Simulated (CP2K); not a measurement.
# Near-edge X-ray absorption of silanol by TDDFT, part 2 of 3

Aim: the absorption lines of gas-phase silanol (Si L₂,₃ and O K edges), atom by atom, and how they depend on functional, basis and the core-level correction.

CP2K 2026.2; core excitations of silanol by linear-response TDDFT with core-valence separation.

So far. Step 2 (Relaxing the start structure): The optimisation converged. Bond lengths (Å): Si1–O2 1.658, Si–H 1.489 to 1.493, O–H 0.968. Step 4 (GW2X correction, Si L₂,₃ edge): The lowest line over the strength cut lies at 103.56 eV, against 100.40 eV (PBEh(45%), aug-pc-2).

### Step 5. O K edge, PBEh(45%), aug-pc-2

Level of this step: core excitations by linear-response TDDFT with core-valence separation, all-electron GAPW, PBEh(45%) (CP2K).

One atom of each bonding pattern is excited: O2 (bonded to Si and H).

run.inp reads:

```
&GLOBAL
  PROJECT mol
  RUN_TYPE ENERGY
  PRINT_LEVEL LOW
  PREFERRED_DIAG_LIBRARY SCALAPACK
&END GLOBAL
&FORCE_EVAL
  &DFT
    BASIS_SET_FILE_NAME EMSL_BASIS_SETS
    POTENTIAL_FILE_NAME POTENTIAL
    AUTO_BASIS RI_XAS MEDIUM
    CHARGE 0
    &MGRID
      CUTOFF 300
      REL_CUTOFF 50
      NGRIDS 5
    &END MGRID
    &QS
      METHOD GAPW
    &END QS
    &POISSON
      PERIODIC NONE
      PSOLVER WAVELET
    &END POISSON
    &SCF
      SCF_GUESS ATOMIC
      EPS_SCF 1.0E-07
      MAX_SCF 60
    &END SCF
    &XC
      &XC_FUNCTIONAL
        &HYB_GGA_XC_PBEH
          _BETA 0.45
        &END HYB_GGA_XC_PBEH
      &END XC_FUNCTIONAL
      &HF
        FRACTION 0.45
        &MEMORY
          MAX_MEMORY 3600
        &END MEMORY
      &END HF
    &END XC
    &XAS_TDP
      &DONOR_STATES
        DEFINE_EXCITED BY_INDEX
        ATOM_LIST 2
        STATE_TYPES 1s
        N_SEARCH 6
        LOCALIZE
      &END DONOR_STATES
      TAMM_DANCOFF T
      N_EXCITED 30
      GRID O 150 200
      &KERNEL
        RI_REGION 3
        &XC_FUNCTIONAL
          &HYB_GGA_XC_PBEH
            _BETA 0.45
          &END HYB_GGA_XC_PBEH
        &END XC_FUNCTIONAL
        &EXACT_EXCHANGE
          FRACTION 0.45
        &END EXACT_EXCHANGE
      &END KERNEL
    &END XAS_TDP
    &LOCALIZE
    &END LOCALIZE
  &END DFT
  &SUBSYS
    &CELL
      ABC 11 11 11
      PERIODIC NONE
    &END CELL
    &TOPOLOGY
      &CENTER_COORDINATES
      &END CENTER_COORDINATES
    &END TOPOLOGY
    &COORD
      Si   -0.397777   -0.026652    0.009419
      O     1.194042   -0.485318    0.075960
      H    -0.516703    1.450333   -0.176594
      H    -1.071727   -0.718736   -1.124625
      H    -1.069606   -0.421036    1.278287
      H     1.861773    0.201408   -0.062447
    &END COORD
    &KIND Si
      BASIS_SET aug-pc-2
      POTENTIAL ALL
    &END KIND
    &KIND O
      BASIS_SET aug-pc-2
      POTENTIAL ALL
    &END KIND
    &KIND H
      BASIS_SET aug-pc-2
      POTENTIAL ALL
    &END KIND
  &END SUBSYS
&END FORCE_EVAL
```

The run is started by

```bash
$ OMP_NUM_THREADS=2 cp2k.psmp -i run.inp -o run.out
```

Numbers of over 12 decimals in the logs are rounded to 6 here.

Output:

```text
 [... SCF ...]
 Total energy:                                              -367.023222
 [...]
  # Start of calculations for donor state of type 1s for atom   2 of kind O
    The following localized MO(s) have been associated with the donor state(s)
    based on the overlap with the components of a minimal STO basis:
                                             Spin   MO index     overlap(sum)
                                                1          2          0.99940
    The next best overlap for spin 1 is 0.00000 for MO with index    1
    Mulliken population analysis retricted to the associated MO(s) yields:
                                                  Spin  MO index     charge
                                                     1         2      1.000
    Calculations done:
    First singlet XAS excitation energy (eV):                529.138541
  !===========================================================================!
  !     End of TDDFPT driven X-rays absorption spectroscopy calculations      !
  !===========================================================================!
 ENERGY| Total FORCE_EVAL ( QS ) energy [hartree]           -367.023222
```

Wall time 51 s (2 threads of Arm Neoverse V1, shared host); peak memory 2.1 GiB.

188 basis functions. The leading line of an atom is its first one with 35 % of the strongest within 2.5 eV of its lowest line over the strength cut. The first lines with a strength over 0.0015, states within 0.01 eV together:

```tsv
atom	energy (eV)	states	strength, one atom
O2 (bonded to Si and H)	529.14	1	0.0109
	530.72	1	0.0223
	531.29	1	0.0103
	531.49	1	0.0052
	531.60	1	0.0022
	532.36	1	0.0060
	532.80	1	0.0047
```

On this uncorrected scale the thresholds (GW2X ionisation energy less its shift, from the run below) lie at O2 532.7 eV; lines above them are discretised continuum.

Broadened with Gaussians of full width 0.5 eV, alike atoms added (oscillator strength per eV; rows of zeros left out):

```tsv
E (eV)	sum
528.75	0.004
529.00	0.016
529.25	0.018
529.50	0.005
530.25	0.004
530.50	0.024
530.75	0.042
531.00	0.026
531.25	0.027
531.50	0.025
531.75	0.011
532.00	0.007
532.25	0.013
532.50	0.015
532.75	0.020
533.00	0.021
533.25	0.011
533.50	0.004
533.75	0.002
534.00	0.003
534.25	0.006
534.50	0.006
534.75	0.005
535.00	0.004
535.25	0.005
535.50	0.011
535.75	0.018
536.00	0.020
536.25	0.016
536.50	0.013
536.75	0.013
537.00	0.008
```

### Step 6. GW2X correction, O K edge

Changed: GW2X switched on. The orbitals of the earlier run with this functional and basis are copied in, so most of the SCF is skipped.

run.inp: that of step 5 with these lines changed.

```diff
@@ -25,3 +25,3 @@
     &SCF
-      SCF_GUESS ATOMIC
+      SCF_GUESS RESTART
       EPS_SCF 1.0E-07
@@ -64,2 +64,4 @@
       &END KERNEL
+      &GW2X
+      &END GW2X
     &END XAS_TDP
```

Output:

```text
 [... SCF ...]
 Total energy:                                              -367.023222
 [...]
  # Start of calculations for donor state of type 1s for atom   2 of kind O
    The following localized MO(s) have been associated with the donor state(s)
    based on the overlap with the components of a minimal STO basis:
                                             Spin   MO index     overlap(sum)
                                                1          2          0.99940
[...]
4                        0.000045
      Final GW2X shift for this donor MO (eV):   4.471269
    Calculations done:
    First singlet XAS excitation energy (eV):                533.609815
    Ionization potentials for XPS (GW2X):                    537.122846
  !===========================================================================!
  !     End of TDDFPT driven X-rays absorption spectroscopy calculations      !
  !===========================================================================!
 ENERGY| Total FORCE_EVAL ( QS ) energy [hartree]           -366.200380
```

Run time: 26 s. Hardware: 2 threads; peak memory 2.1 GiB.

The closing ENERGY line (-366.200 Ha) differs from the SCF total energy (-367.023 Ha); it is printed after the GW2X step and isn't used here.

Against PBEh(45%) in aug-pc-2, the leading line moves by +4.47 eV, to 533.61 eV.

```tsv
atom	GW2X shift (eV)	core ionisation energy (eV)	leading line (eV)	term value (eV)
O2	4.47	537.12	533.61	3.51
```

### Step 7. Another functional, Si L₂,₃ edge

Changed: functional from PBEh(45%) to PBE0.

run.inp reads:

```
&GLOBAL
  PROJECT mol
  RUN_TYPE ENERGY
  PRINT_LEVEL LOW
  PREFERRED_DIAG_LIBRARY SCALAPACK
&END GLOBAL
&FORCE_EVAL
  &DFT
    BASIS_SET_FILE_NAME EMSL_BASIS_SETS
    POTENTIAL_FILE_NAME POTENTIAL
    AUTO_BASIS RI_XAS MEDIUM
    CHARGE 0
    &MGRID
      CUTOFF 300
      REL_CUTOFF 50
      NGRIDS 5
    &END MGRID
    &QS
      METHOD GAPW
    &END QS
    &POISSON
      PERIODIC NONE
      PSOLVER WAVELET
    &END POISSON
    &SCF
      SCF_GUESS ATOMIC
      EPS_SCF 1.0E-07
      MAX_SCF 60
    &END SCF
    &RELATIVISTIC
      METHOD ZORA
      ZORA_TYPE MP
      TRANSFORMATION ATOM
    &END RELATIVISTIC
    &XC
      &XC_FUNCTIONAL
        &HYB_GGA_XC_PBEH
        &END HYB_GGA_XC_PBEH
      &END XC_FUNCTIONAL
      &HF
        FRACTION 0.25
        &MEMORY
          MAX_MEMORY 3600
        &END MEMORY
      &END HF
    &END XC
    &XAS_TDP
      &DONOR_STATES
        DEFINE_EXCITED BY_INDEX
        ATOM_LIST 1
        STATE_TYPES 2p
        N_SEARCH 6
        LOCALIZE
      &END DONOR_STATES
      TAMM_DANCOFF T
      N_EXCITED 16
      EXCITATIONS RCS_SINGLET
      EXCITATIONS RCS_TRIPLET
      SOC
      GRID Si 150 200
      &KERNEL
        RI_REGION 3
        &XC_FUNCTIONAL
          &HYB_GGA_XC_PBEH
          &END HYB_GGA_XC_PBEH
        &END XC_FUNCTIONAL
        &EXACT_EXCHANGE
          FRACTION 0.25
        &END EXACT_EXCHANGE
      &END KERNEL
    &END XAS_TDP
    &LOCALIZE
    &END LOCALIZE
  &END DFT
  &SUBSYS
    &CELL
      ABC 11 11 11
      PERIODIC NONE
    &END CELL
    &TOPOLOGY
      &CENTER_COORDINATES
      &END CENTER_COORDINATES
    &END TOPOLOGY
    &COORD
      Si   -0.397777   -0.026652    0.009419
      O     1.194042   -0.485318    0.075960
      H    -0.516703    1.450333   -0.176594
      H    -1.071727   -0.718736   -1.124625
      H    -1.069606   -0.421036    1.278287
      H     1.861773    0.201408   -0.062447
    &END COORD
    &KIND Si
      BASIS_SET aug-pc-2
      POTENTIAL ALL
    &END KIND
    &KIND O
      BASIS_SET aug-pc-2
      POTENTIAL ALL
    &END KIND
    &KIND H
      BASIS_SET aug-pc-2
      POTENTIAL ALL
    &END KIND
  &END SUBSYS
&END FORCE_EVAL
```

Output:

```text
 [... SCF ...]
 Total energy:                                              -367.921766
 [...]
  # Start of calculations for donor state of type 2p for atom   1 of kind Si
    The following localized MO(s) have been associated with the donor state(s)
    based on the overlap with the components of a minimal STO basis:
                                             Spin   MO index     overlap(sum)
                                                1          4          1.50579
[...]
1         6      1.000
    Calculations done:
    First singlet XAS excitation energy (eV):                 97.648707
    First triplet XAS excitation energy (eV):                 97.503721
    First SOC XAS excitation energy (eV):                     97.326954
  !===========================================================================!
  !     End of TDDFPT driven X-rays absorption spectroscopy calculations      !
  !===========================================================================!
 ENERGY| Total FORCE_EVAL ( QS ) energy [hartree]           -367.921766
```

Wall time 56 s (2 threads); peak memory 2 GiB; 99 s of CPU time.

The lowest line over the strength cut lies at 97.42 eV, against 100.40 eV (PBEh(45%), aug-pc-2).

### Step 8. Another functional, O K edge

Changed: functional from PBEh(45%) to PBEh(60%).

run.inp: that of step 5 with these lines changed.

```diff
@@ -32,3 +32,3 @@
         &HYB_GGA_XC_PBEH
-          _BETA 0.45
+          _BETA 0.60
         &END HYB_GGA_XC_PBEH
@@ -36,3 +36,3 @@
       &HF
-        FRACTION 0.45
+        FRACTION 0.6
         &MEMORY
@@ -57,3 +57,3 @@
           &HYB_GGA_XC_PBEH
-            _BETA 0.45
+            _BETA 0.60
           &END HYB_GGA_XC_PBEH
@@ -61,3 +61,3 @@
         &EXACT_EXCHANGE
-          FRACTION 0.45
+          FRACTION 0.6
         &END EXACT_EXCHANGE
```

Output:

```text
 [... SCF ...]
 Total energy:                                              -367.044628
 [...]
  # Start of calculations for donor state of type 1s for atom   2 of kind O
    The following localized MO(s) have been associated with the donor state(s)
    based on the overlap with the components of a minimal STO basis:
                                             Spin   MO index     overlap(sum)
                                                1          2          0.99932
    The next best overlap for spin 1 is 0.00000 for MO with index    1
    Mulliken population analysis retricted to the associated MO(s) yields:
                                                  Spin  MO index     charge
                                                     1         2      1.000
    Calculations done:
    First singlet XAS excitation energy (eV):                535.391669
  !===========================================================================!
  !     End of TDDFPT driven X-rays absorption spectroscopy calculations      !
  !===========================================================================!
 ENERGY| Total FORCE_EVAL ( QS ) energy [hartree]           -367.044628
```

Elapsed: 54 s, on 2 threads; peak memory 2.1 GiB.

Against PBEh(45%) in aug-pc-2, the leading line moves by +6.25 eV, to 535.39 eV; the strength of O2's goes from 0.0109 to 0.0175. The next line of O2 over the strength cut lies 1.69 eV higher, against 1.58.

### Step 9. GW2X on another functional, Si L₂,₃ edge

Changed: functional from PBEh(45%) to PBE0 and GW2X switched on. The orbitals of the earlier run with this functional and basis are copied in, so most of the SCF is skipped.

run.inp reads:

```
&GLOBAL
  PROJECT mol
  RUN_TYPE ENERGY
  PRINT_LEVEL LOW
  PREFERRED_DIAG_LIBRARY SCALAPACK
&END GLOBAL
&FORCE_EVAL
  &DFT
    BASIS_SET_FILE_NAME EMSL_BASIS_SETS
    POTENTIAL_FILE_NAME POTENTIAL
    AUTO_BASIS RI_XAS MEDIUM
    CHARGE 0
    &MGRID
      CUTOFF 300
      REL_CUTOFF 50
      NGRIDS 5
    &END MGRID
    &QS
      METHOD GAPW
    &END QS
    &POISSON
      PERIODIC NONE
      PSOLVER WAVELET
    &END POISSON
    &SCF
      SCF_GUESS RESTART
      EPS_SCF 1.0E-07
      MAX_SCF 60
    &END SCF
    &RELATIVISTIC
      METHOD ZORA
      ZORA_TYPE MP
      TRANSFORMATION ATOM
    &END RELATIVISTIC
    &XC
      &XC_FUNCTIONAL
        &HYB_GGA_XC_PBEH
        &END HYB_GGA_XC_PBEH
      &END XC_FUNCTIONAL
      &HF
        FRACTION 0.25
        &MEMORY
          MAX_MEMORY 3600
        &END MEMORY
      &END HF
    &END XC
    &XAS_TDP
      &DONOR_STATES
        DEFINE_EXCITED BY_INDEX
        ATOM_LIST 1
        STATE_TYPES 2p
        N_SEARCH 6
        LOCALIZE
      &END DONOR_STATES
      TAMM_DANCOFF T
      N_EXCITED 16
      EXCITATIONS RCS_SINGLET
      EXCITATIONS RCS_TRIPLET
      SOC
      GRID Si 150 200
      &KERNEL
        RI_REGION 3
        &XC_FUNCTIONAL
          &HYB_GGA_XC_PBEH
          &END HYB_GGA_XC_PBEH
        &END XC_FUNCTIONAL
        &EXACT_EXCHANGE
          FRACTION 0.25
        &END EXACT_EXCHANGE
      &END KERNEL
      &GW2X
      &END GW2X
    &END XAS_TDP
    &LOCALIZE
    &END LOCALIZE
  &END DFT
  &SUBSYS
    &CELL
      ABC 11 11 11
      PERIODIC NONE
    &END CELL
    &TOPOLOGY
      &CENTER_COORDINATES
      &END CENTER_COORDINATES
    &END TOPOLOGY
    &COORD
      Si   -0.397777   -0.026652    0.009419
      O     1.194042   -0.485318    0.075960
      H    -0.516703    1.450333   -0.176594
      H    -1.071727   -0.718736   -1.124625
      H    -1.069606   -0.421036    1.278287
      H     1.861773    0.201408   -0.062447
    &END COORD
    &KIND Si
      BASIS_SET aug-pc-2
      POTENTIAL ALL
    &END KIND
    &KIND O
      BASIS_SET aug-pc-2
      POTENTIAL ALL
    &END KIND
    &KIND H
      BASIS_SET aug-pc-2
      POTENTIAL ALL
    &END KIND
  &END SUBSYS
&END FORCE_EVAL
```

Output:

```text
 [... SCF ...]
 Total energy:                                              -367.921766
 [...]
  # Start of calculations for donor state of type 2p for atom   1 of kind Si
    The following localized MO(s) have been associated with the donor state(s)
    based on the overlap with the components of a minimal STO basis:
                                             Spin   MO index     overlap(sum)
                                                1          4          1.50579
[...]
First SOC XAS excitation energy (eV):                    104.770374
    Ionization potentials for XPS (GW2X + SOC):              107.882080
                                                             107.305461
                                                             107.274734
  !===========================================================================!
  !     End of TDDFPT driven X-rays absorption spectroscopy calculations      !
  !===========================================================================!
 ENERGY| Total FORCE_EVAL ( QS ) energy [hartree]           -367.116756
```

Run time: 31 s. Hardware: 2 threads; peak memory 2.2 GiB.

The closing ENERGY line (-367.117 Ha) differs from the SCF total energy (-367.922 Ha); it is printed after the GW2X step and isn't used here.

The lowest line over the strength cut lies at 104.86 eV, against 100.40 eV (PBEh(45%), aug-pc-2).

Core ionisation energies at this level: Si1 107.27/107.31/107.88 eV; the 2p½ level lies 0.59 eV above the 2p3/2 pair.

(Continued in part 3 of 3.)

[Banner, clock and machine lines of the logs are left out without a mark of their own.]

[Logs are printed without paths, hosts, clocks, repeated set-up lines and the standing remarks that a program may print on its own settings, such as how far it seeks lower states.]

[Hosts, paths, dates, database ids (printed as entryN), source tags and the programs' standing remarks are cut or masked in the printed files.]
